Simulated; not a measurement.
**(SiC)1(AlN)3 [001] superlattice, started as zinc blende: phonon inputs changed**

Wanted: the effect of changed and faulty phonon settings on (SiC)1(AlN)3 [001] superlattice, started as zinc blende.

Program: an electronic-structure code. Level of theory: DFT PBEsol, scalar-relativistic, plane waves, PAW. Results are calculated unless marked as measured.

The structure was built from a prototype and need not be the compound's stable phase.

## (1) The starting structure

Symmetry: Pmm2, No. 25, orthorhombic system. Conventional cell: a = 3.094 Å, b = 3.098 Å, c = 8.743 Å, α = 90.00°, β = 90.00°, γ = 90.00°. Nearest to Al lie 2 N at 1.92 Å and 2 C at 1.97 Å. Nearest to Al lie 4 N at 1.88 to 1.91 Å. Al has 4 N at 1.88 to 1.91 Å nearest. C has 2 Si at 1.82 Å and 2 Al at 1.97 Å nearest. N has 4 Al at 1.88 to 1.92 Å nearest. N has 4 Al at 1.88 to 1.91 Å nearest. Farther neighbours and most contacts between anions are not listed.

Structure file:

```cif
data_structure
_symmetry_space_group_name_H-M 'P 1'
_symmetry_Int_Tables_number 1
_cell_length_a 3.0941
_cell_length_b 3.0984
_cell_length_c 8.7432
_cell_angle_alpha 90.000
_cell_angle_beta 90.000
_cell_angle_gamma 90.000
_cell_volume 83.82
loop_
_atom_site_label
_atom_site_type_symbol
_atom_site_fract_x
_atom_site_fract_y
_atom_site_fract_z
_atom_site_occupancy
Al1 Al 0.50000 0.50000 0.24928 1
Al2 Al 0.00000 0.00000 0.50049 1
Al3 Al 0.50000 0.50000 0.75044 1
C4 C 0.50000 0.00000 0.11083 1
N5 N 0.00000 0.50000 0.37938 1
N6 N 0.50000 0.00000 0.62951 1
N7 N 0.00000 0.50000 0.87823 1
Si8 Si 0.00000 0.00000 0.00185 1
```

## (2) Modes at Γ

The cell comes from relaxations at this level that are not shown. The zone centre is the only wavevector solved here; it holds the modes that light can see, as far as symmetry allows. The response to a homogeneous field gives the Born charges and the dielectric tensor, and its change with displacement the Raman tensors.

The input, input.yaml:

```yaml
crystal:
  lattice:
    - [2.1878402428, 2.1878402428, 0.0]
    - [-2.1908984258, 2.1908984258, 0.0]
    - [0.0, 0.0, 8.7431859878]
  atoms:
    - { symbol: Al, position: [0.5, 0.5, 0.2492765107] }
    - { symbol: Al, position: [0.0, 0.0, 0.5004884983] }
    - { symbol: Al, position: [0.5, 0.5, 0.7504414905] }
    - { symbol: C, position: [0.5, 1.0, 0.1108255302] }
    - { symbol: "N", position: [0.0, 0.5, 0.3793790776] }
    - { symbol: "N", position: [0.5, 1.0, 0.6295102376] }
    - { symbol: "N", position: [0.0, 0.5, 0.8782320307] }
    - { symbol: Si, position: [0.0, 0.0, 0.0018466244] }
kpoints:
  mp_grid: { grid: [8, 8, 4] }
hamiltonian:
  xc: pbesol
scf:
  occupations: { method: fixed }
output:
  eigenvalues: true
phonons:
  method: dfpt
  dielectric: true
  rigid_motions: translations
  raman: true
```

Started as:

```sh
> dft run input.yaml --threads 8 --pin off --max-ram 14336MiB --backend cpu --events-out ev --progress --plain --runs-dir out
```

Numbers of over 12 decimals in the logs are rounded to 6 here.

What it wrote:

```text
Engine: dft, aarch64-unknown-linux-gnu
Pseudopotentials: kind: paw
Pseudopotential: Al, paw, valence charge 3, recommended cutoff 420 eV (normal), Al.paw
Pseudopotential: C, paw, valence charge 4, recommended cutoff 420 eV (normal), C.paw
Pseudopotential: N, paw, valence charge 5, recommended cutoff 420 eV (normal), N.paw
Pseudopotential: Si, paw, valence charge 4, recommended cutoff 420 eV (normal), Si.paw
Functional definition: PBEsol
  exchange = pbesol_x
  correlation = pbesol_c
Crystal: 8 atoms, lattice volume = 83.818 Å³
Basis set: ecut = 420 eV, 1653 PW (Γ), exchange–correlation on 48×48×120 points (8 copies of the dense FFT grid, shifted against one another)
Bands: 24, of which v1, the nominal top of the filled ones, is band 16 counted from 1 (15 counted from 0)
Symmetry: 4 space group operations
k-points: 132 of 256 (irreducible under 1 space group operation, time reversal used)
Non-local potential: Al, projectors of the file, l = 0: 2, l = 1: 2, l = 2: 1
Non-local potential: C, projectors of the file, l = 0: 2, l = 1: 2, l = 2: 1
Non-local potential: N, projectors of the file, l = 0: 2, l = 1: 2, l = 2: 1
Non-local potential: Si, projectors of the file, l = 0: 2, l = 1: 2, l = 2: 2
PAW form: soft (Blöchl's): semilocal exchange-correlation on the pseudo side does not see the compensation charge
PAW frozen core: Al, regenerated for the run's functional, and the local potential with it (the file was generated under x = pbe(κ = 0.804, μ = 0.219515), c = pbe(β = 0.066725))
PAW frozen core: C, regenerated for the run's functional, and the local potential with it (the file was generated under x = pbe(κ = 0.804, μ = 0.219515), c = pbe(β = 0.066725))
PAW frozen core: N, regenerated for the run's functional, and the local potential with it (the file was generated under x = pbe(κ = 0.804, μ = 0.219515), c = pbe(β = 0.066725))
PAW frozen core: Si, regenerated for the run's functional, and the local potential with it (the file was generated under x = pbe(κ = 0.804, μ = 0.219515), c = pbe(β = 0.066725))
PAW one-centre angular grid: Al, 110 points (default); XC on 64 Gauss nodes
PAW one-centre angular grid: C, 110 points (default); XC on 64 Gauss nodes
PAW one-centre angular grid: N, 110 points (default); XC on 64 Gauss nodes
PAW one-centre angular grid: Si, 110 points (default); XC on 64 Gauss nodes
Initial density: superposition of atomic densities (neutral atoms: chi_scale 0, normalization atom), corrected by the library's trained network
Initial wavefunctions: pseudopotential atomic-orbital guess
Functional: x = pbesol(κ = 0.804, μ = 0.123457), c = pbesol(β = 0.046)
SCF iter   1: F=—  HF=-3585.738865 eV  |F-HF|=—  |Δ(HF+E_count)|=         —  Δρ=9.61e-3  dr2=1.01e-1  ethr=1.77e-3  ⟨swp⟩=4.3  Hψ=14179  notcnv=0  defer=721
preconditioner: auto → Resta (q_TF=auto, 2.324 Å⁻¹)  ε∞=4.3  [insulator: Δε(μ)=0.775 eV  Ē_g=12.636 eV  n_scr=18 (ndim 8)  ℏωp=22.9 eV  f_vac=0.000  ε∞_Penn≈4.3]
SCF iter   2: F=—  HF=-3585.712325 eV  |F-HF|=—  |Δ(HF+E_count)|=   2.65e-2  Δρ=2.34e-3  dr2=5.35e-3  ethr=3.15e-4  ⟨swp⟩=2.7  Hψ=6088  notcnv=0  defer=788
SCF iter   3: F=—  HF=-3585.711194 eV  |F-HF|=—  |Δ(HF+E_count)|=   1.13e-3  Δρ=1.13e-3  dr2=1.41e-3  ethr=1.67e-5  ⟨swp⟩=2.9  Hψ=4505  notcnv=0  defer=792
SCF iter   4: F=—  HF=-3585.710858 eV  |F-HF|=—  |Δ(HF+E_count)|=   3.36e-4  Δρ=2.78e-4  dr2=6.65e-5  ethr=4.39e-6  ⟨swp⟩=2.7  Hψ=4423  notcnv=0  defer=792
SCF iter   5: F=—  HF=-3585.710850 eV  |F-HF|=—  |Δ(HF+E_count)|=   8.42e-6  Δρ=8.96e-5  dr2=5.93e-6  ethr=2.08e-7  ⟨swp⟩=2.1  Hψ=4436  notcnv=0  defer=572
SCF iter   6: F=—  HF=-3585.710849 eV  |F-HF|=—  |Δ(HF+E_count)|=   1.16e-6  Δρ=4.22e-5  dr2=1.36e-6  ethr=1.85e-8  ⟨swp⟩=2.0  Hψ=4782  notcnv=0  defer=455
SCF iter   7: F=—  HF=-3585.710849 eV  |F-HF|=—  |Δ(HF+E_count)|=   4.01e-7  Δρ=8.19e-6  dr2=3.54e-8  ethr=4.26e-9  ⟨swp⟩=2.2  Hψ=4664  notcnv=0  defer=437
SCF iter   8: F=—  HF=-3585.710849 eV  |F-HF|=—  |Δ(HF+E_count)|=   8.50e-9  Δρ=1.28e-6  dr2=1.46e-9  ethr=1.11e-10  ⟨swp⟩=2.6  Hψ=4829  notcnv=0  defer=437
SCF iter   9: F=—  HF=-3585.710849 eV  |F-HF|=—  |Δ(HF+E_count)|=  1.64e-11  Δρ=6.51e-7  dr2=3.70e-10  ethr=4.55e-12  ⟨swp⟩=2.0  Hψ=4556  notcnv=0  defer=437
SCF iter  10: F=-3585.710849 eV  HF=-3585.710849 eV  |F-HF|=1.41e-11  |Δ(HF+E_count)|=  7.09e-11  Δρ=1.89e-7  dr2=2.79e-11  ethr=1.00e-12  ⟨swp⟩=13.8  Hψ=21539  notcnv=0
SCF 1 converged in 10 iterations: F = -3585.710849 eV  dr2 = 2.79e-11
  greatest PAW one-centre occupation: 0.786 electrons in one spin orbital (limit 2), on the N atom at site 5 (counted from 0), in its partial waves of l = 0
DFPT response loops at Γ: preconditioner auto → Resta (q_TF=auto, 2.324 Å⁻¹)  ε∞=9.0 (no band partly filled); β = 1.00, the filter's whole step (`scf.mixing.beta` (0.50) is not read by the response loops at its default; to damp them type it under 1.00, their step now; it binds the ground state too); Broyden in place of MSR1
── the response to a field inside a basis, on 12×12×4 k-points: an SCF that follows is theirs, and a resumed run solves both again ──
Bands: 17, of which v1, the nominal top of the filled ones, is band 16 counted from 1 (15 counted from 0)
k-points: 72 of 576 (time reversal used)
Initial density: handed on by an earlier stage of this run
Initial wavefunctions: pseudopotential atomic-orbital guess (no wavefunctions were taken with the density)
Eigensolver: Dense (72 Hₖ)
SCF iter   1: F=—  HF=-3585.702230 eV  |F-HF|=—  |Δ(HF+E_count)|=         —  Δρ=2.89e-4  dr2=1.31e-5  ethr=1.00e-1
preconditioner: auto → Resta (q_TF=auto, 2.324 Å⁻¹)  ε∞=6.3  [insulator: Δε(μ)=1.071 eV  Ē_g=9.980 eV  n_scr=18 (ndim 8)  ℏωp=22.9 eV  f_vac=0.000  ε∞_Penn≈6.3]
SCF iter   2: F=—  HF=-3585.702235 eV  |F-HF|=—  |Δ(HF+E_count)|=   5.15e-6  Δρ=1.43e-4  dr2=3.19e-6  ethr=4.08e-8
SCF iter   3: F=—  HF=-3585.702237 eV  |F-HF|=—  |Δ(HF+E_count)|=   2.41e-6  Δρ=3.28e-5  dr2=2.57e-7  ethr=9.96e-9
SCF iter   4: F=—  HF=-3585.702237 eV  |F-HF|=—  |Δ(HF+E_count)|=   7.32e-8  Δρ=3.02e-6  dr2=5.07e-9  ethr=8.03e-10
SCF iter   5: F=—  HF=-3585.702237 eV  |F-HF|=—  |Δ(HF+E_count)|=   1.52e-9  Δρ=1.39e-6  dr2=1.38e-9  ethr=1.58e-11
SCF iter   6: F=-3585.702237 eV  HF=-3585.702237 eV  |F-HF|=2.23e-11  |Δ(HF+E_count)|=  5.18e-11  Δρ=2.95e-7  dr2=6.82e-11  ethr=4.30e-12
SCF 1 converged in 6 iterations: F = -3585.702237 eV  dr2 = 6.82e-11
  greatest PAW one-centre occupation: 0.785 electrons in one spin orbital (limit 2), on the N atom at site 5 (counted from 0), in its partial waves of l = 0
[...]
k-point 131: bands = [... 12 lower, 4.6062, 4.9696, 5.5810, 5.8213, 10.9782, 11.3975, 11.6102, 12.0746, ... 4 higher]
--- Phonons (Γ-DFPT): 16 representative perturbations + reference, on 132 of 256 k-points (Σ response iterations 48) ---
  k mesh reduced under 1 symmetry operation, with k and −k counted as one. Each operation leaves every solved perturbation unchanged. A smaller set is not considered because the run solves the response to a homogeneous field
  ASR residual: 2.244e-4 → 0.000e0 eV/Å²; symmetrization residual: 1.894e-6 eV/Å²
  ASR residual per site (eV/Å²): 1.10e-5 2.96e-5 3.51e-5 1.45e-5 6.71e-5 1.99e-4 2.24e-4 1.81e-5
  Γ frequencies (cm⁻¹): 0.00 0.00 0.00 229.17 229.61 254.46 256.97 330.96 331.83 343.31 357.11 519.37 578.05 600.98 610.60 659.37 668.28 687.06 696.19 701.98 721.34 820.70 877.01 888.05
  ε∞ (high-frequency dielectric tensor):
        5.342639     0.071286     0.000000
        0.071286     5.342639     0.000000
        0.000000     0.000000     5.269145
  ε⁰ (static dielectric tensor: ions relaxed, cell fixed):
        9.985934    -0.471900     0.000000
       -0.471900     9.985934    -0.000000
        0.000000    -0.000000     9.373624
  ε⁰ − ε∞ (ionic part):
        4.643296    -0.543186     0.000000
       -0.543186     4.643296    -0.000000
        0.000000    -0.000000     4.104480
  softest optical mode at Γ: 229.17 cm⁻¹; the repairs (sum rule, projections) moved no ω² at Γ by more than (2.32 cm⁻¹)²
  Born effective charges Z* (e; rows j = field, columns β = displacement):
    site 0:
         2.39566   -0.01285    0.00000
        -0.01285    2.39566    0.00000
         0.00000   -0.00000    2.43564
    site 1:
         2.55070    0.00666    0.00000
         0.00666    2.55070    0.00000
         0.00000    0.00000    2.84263
    site 2:
         2.52502   -0.03371    0.00000
        -0.03371    2.52502   -0.00000
         0.00000    0.00000    2.98641
    site 3:
        -2.84309   -0.27930   -0.00000
        -0.27930   -2.84309   -0.00000
        -0.00000   -0.00000   -2.24427
    site 4:
        -2.58175   -0.01349   -0.00000
        -0.01349   -2.58175   -0.00000
        -0.00000   -0.00000   -2.78896
    site 5:
        -2.58009   -0.02260   -0.00000
        -0.02260   -2.58009    0.00000
        -0.00000   -0.00000   -2.89175
    site 6:
        -2.73445    0.25299   -0.00000
         0.25299   -2.73445    0.00000
        -0.00000    0.00000   -2.55637
    site 7:
         3.26800    0.10231    0.00000
         0.10231    3.26800    0.00000
         0.00000    0.00000    2.21667
  Z* charge neutrality: 3.748e-3 e pre-enforcement
  solved inside a basis spanned on kpoints, on 12×12×4 k-points: ε∞ is read to err by 2.6e-2, Z* by 1.7e-2 e (field_mesh: kpoints solves on kpoints); Z* is corrected for what the basis lacks
  Raman tensors (in the event stream and the table raman_tensors.tsv): an entry may err by 2.0e0 Å², one of the second-order susceptibility by 1.5e0 pm/V (basis, points and sum rule); their sum over the sites missed zero by 1.912e-4 Å² ahead of its enforcement
  optical modes at Γ without the LO–TO term, one row a degenerate level:
      ω (cm⁻¹)  modes    IR ((D/Å)²/amu)  static Raman (Å⁴/amu)  depolarisation
        229.17      1             0.0002                 1.3850           0.750
        229.61      1             0.4350                 2.1157           0.750
        254.46      1             0.0092                 0.5878           0.750
        256.97      1             0.0066                 0.0101           0.750
        330.96      1             0.4650                 0.0000               —
        331.83      1             0.0381                 1.5508           0.750
        343.31      1             0.0123                 1.0015           0.182
        357.11      1             0.0328                 4.5968           0.029
        519.37      1            25.8893                14.7557           0.750
        578.05      1             3.8012                17.7120           0.159
        600.98      1            27.9955                17.2679           0.750
        610.60      1             5.0022                 1.3729           0.750
        659.37      1            59.0387                11.9824           0.709
        668.28      1            15.4266                 3.3155           0.750
        687.06      1             2.2203                 7.9158           0.750
        696.19      1            20.7630                13.2308           0.750
        701.98      1            23.5082                 6.7726           0.750
        721.34      1             5.8703                 8.4170           0.145
        820.70      1             0.0175                36.4484           0.083
        877.01      1             1.8944                45.9008           0.119
        888.05      1            27.7328                 2.0959           0.750
  optical modes at Γ + LO–TO along q̂ = [1.0000, 0.0000, 0.0000]:
      ω (cm⁻¹)  modes    IR ((D/Å)²/amu)  static Raman (Å⁴/amu)  depolarisation
        229.17      1             0.0003                 1.3853           0.750
        230.73      1             0.2462                 1.7045           0.750
        254.48      1             0.0061                 0.5861           0.750
        256.99      1             0.0039                 0.0078           0.750
        331.58      1             0.2269                 0.5321           0.750
        332.05      1             0.0504                 1.0366           0.750
        343.31      1             0.0123                 1.0015           0.182
        357.11      1             0.0328                 4.5968           0.029
        538.78      1            20.5665                 9.6149           0.750
        578.05      1             3.8012                17.7120           0.159
        608.71      1             0.2577                 1.1669           0.750
        628.05      1            11.9165                12.1134           0.750
        659.37      1            59.0387                11.9824           0.709
        675.72      1            24.5601                11.2633           0.750
        687.72      1             0.2659                 2.5067           0.750
        699.01      1             0.1114                 0.9058           0.750
        721.34      1             5.8703                 8.4170           0.145
        795.80      1            34.9060                23.3683           0.750
        820.70      1             0.0175                36.4484           0.083
        877.01      1             1.8944                45.9008           0.119
[...]
optical modes at Γ + LO–TO along q̂ = [0.0000, 1.0000, 0.0000]:
      ω (cm⁻¹)  modes    IR ((D/Å)²/amu)  static Raman (Å⁴/amu)  depolarisation
[...]
optical modes at Γ + LO–TO along q̂ = [0.0000, 0.0000, 1.0000]:
      ω (cm⁻¹)  modes    IR ((D/Å)²/amu)  static Raman (Å⁴/amu)  depolarisation
[...]
330.96      1             0.4650                 0.0000               —
[...]
581.87      1             0.2145                15.8347           0.142
        600.98      1            27.9955                17.2679           0.750
        610.60      1             5.0022                 1.3729           0.750
        668.28      1            15.4266                 3.3155           0.750
        687.06      1             2.2203                 7.9158           0.750
        696.19      1            20.7630                13.2308           0.750
        701.98      1            23.5082                 6.7726           0.750
        714.39      1             0.6174                 6.1850           0.012
        820.54      1             0.1511                38.6407           0.094
        848.90      1            25.1161                13.2017           0.215
        888.05      1            27.7328                 2.0959           0.750
        911.18      1            44.5579                74.3996           0.296
[key lines of the parts left out:]
SCF converged after 10 iterations
Free energy (F): -3585.710849 eV
Fermi energy:    9.156695 eV
```

Run time: 2.8 min. Hardware: 8 threads of Arm Neoverse V2, shared host; peak memory 2.5 GiB.

Numbers from this step:

```yaml
gap_on_the_k_mesh: 0.7413 eV
volume_per_atom: 10.48 Å³
sum_rule_residual_before_enforcement: 2.24e-4 eV/Å²
miss_of_the_charge_sum_rule: 0.003748 e
estimated_error_of_the_dielectric_tensor: 0.02620
estimated_error_of_the_born_charges: 0.01677 e
point_group: mm2
highest_optical_mode_at_the_zone_centre_no_lo_to_term: 888.0 cm⁻¹
lowest_optical_zone_centre_mode: 229.2 cm⁻¹
mean_high_frequency_dielectric_constant: 5.318
largest_born_charge_third_of_the_trace: 2.918 e
mean_static_dielectric_constant: 9.782
top_of_the_zone_centre_spectrum_with_the_field: 967.8 cm⁻¹
```

Without the LO-TO term. Patterns of degenerate modes are one choice out of their space. Modes at Γ, with each element's share of the kinetic energy:

```tsv
mode	frequency (cm⁻¹)	symmetry	Al %	C %	N %	Si %
1	0.0	acoustic	50	7	26	17
2	0.0	acoustic	50	7	26	17
3	0.0	acoustic	50	7	26	17
4	229.2	B1	48	7	21	25
5	229.6	B2	41	5	17	36
6	254.5	B1	69	4	19	7
7	257.0	B2	67	4	22	7
8	331.0	B2	61	6	9	23
9	331.8	B1	59	8	10	23
10	343.3	A1	46	12	16	26
11	357.1	A1	61	0	32	8
12	519.4	B2	3	0	81	15
13	578.0	A1	79	1	2	18
14	601.0	B1	29	0	71	0
15	610.6	B1	23	0	77	0
16	659.4	A1	23	1	66	10
17	668.3	B1	22	1	76	1
18	687.1	B2	25	19	55	0
19	696.2	B2	28	0	72	0
20	702.0	B2	24	57	18	0
21	721.3	A1	6	16	78	0
22	820.7	A1	26	1	67	5
23	877.0	A1	10	61	13	16
24	888.0	B1	0	73	0	26
```

Displacements in mode 4 (229.2 cm⁻¹), the largest set to 1:
```
Al1 -0.79 -0.79  0.00
Al2 -0.96 -0.96  0.00
Al3  0.69  0.69  0.00
C4   0.82  0.82  0.00
N5  -0.82 -0.82  0.00
N6  -0.62 -0.62  0.00
N7   0.78  0.78  0.00
Si8  1.00  1.00  0.00
```

Displacements in mode 11 (357.1 cm⁻¹), the largest set to 1:
```
Al1  0.00  0.00 -0.87
Al2  0.00  0.00 -0.65
Al3  0.00  0.00  0.92
C4   0.00  0.00 -0.09
N5   0.00  0.00 -1.00
N6   0.00  0.00  0.24
N7   0.00  0.00  0.99
Si8  0.00  0.00  0.50
```

Before it was imposed, the acoustic sum rule was missed by 2.2e-4 eV/Å² and the charge sum rule by 0.0037 e. Small misses are needed for a sound result but don't prove that mesh and cutoff are converged. The lowest optical mode is real, 229 cm⁻¹.

The log warns of the k mesh: “the force constants stand on the 8×8×4 k-mesh, whose period is 13.60 times the interband length at k = (0.0000, 0.0000, 0.0000), direct gap 1.341 eV, under 14: take them and everything formed from them as unconverged”.

[end of part 1 of 2]

[Logs are printed without paths, hosts, clocks, repeated set-up lines and the standing remarks that a program may print on its own settings, such as how far it seeks lower states.]

[Hosts, paths, dates, database ids (printed as entryN), source tags and the programs' standing remarks are cut or masked in the printed files.]
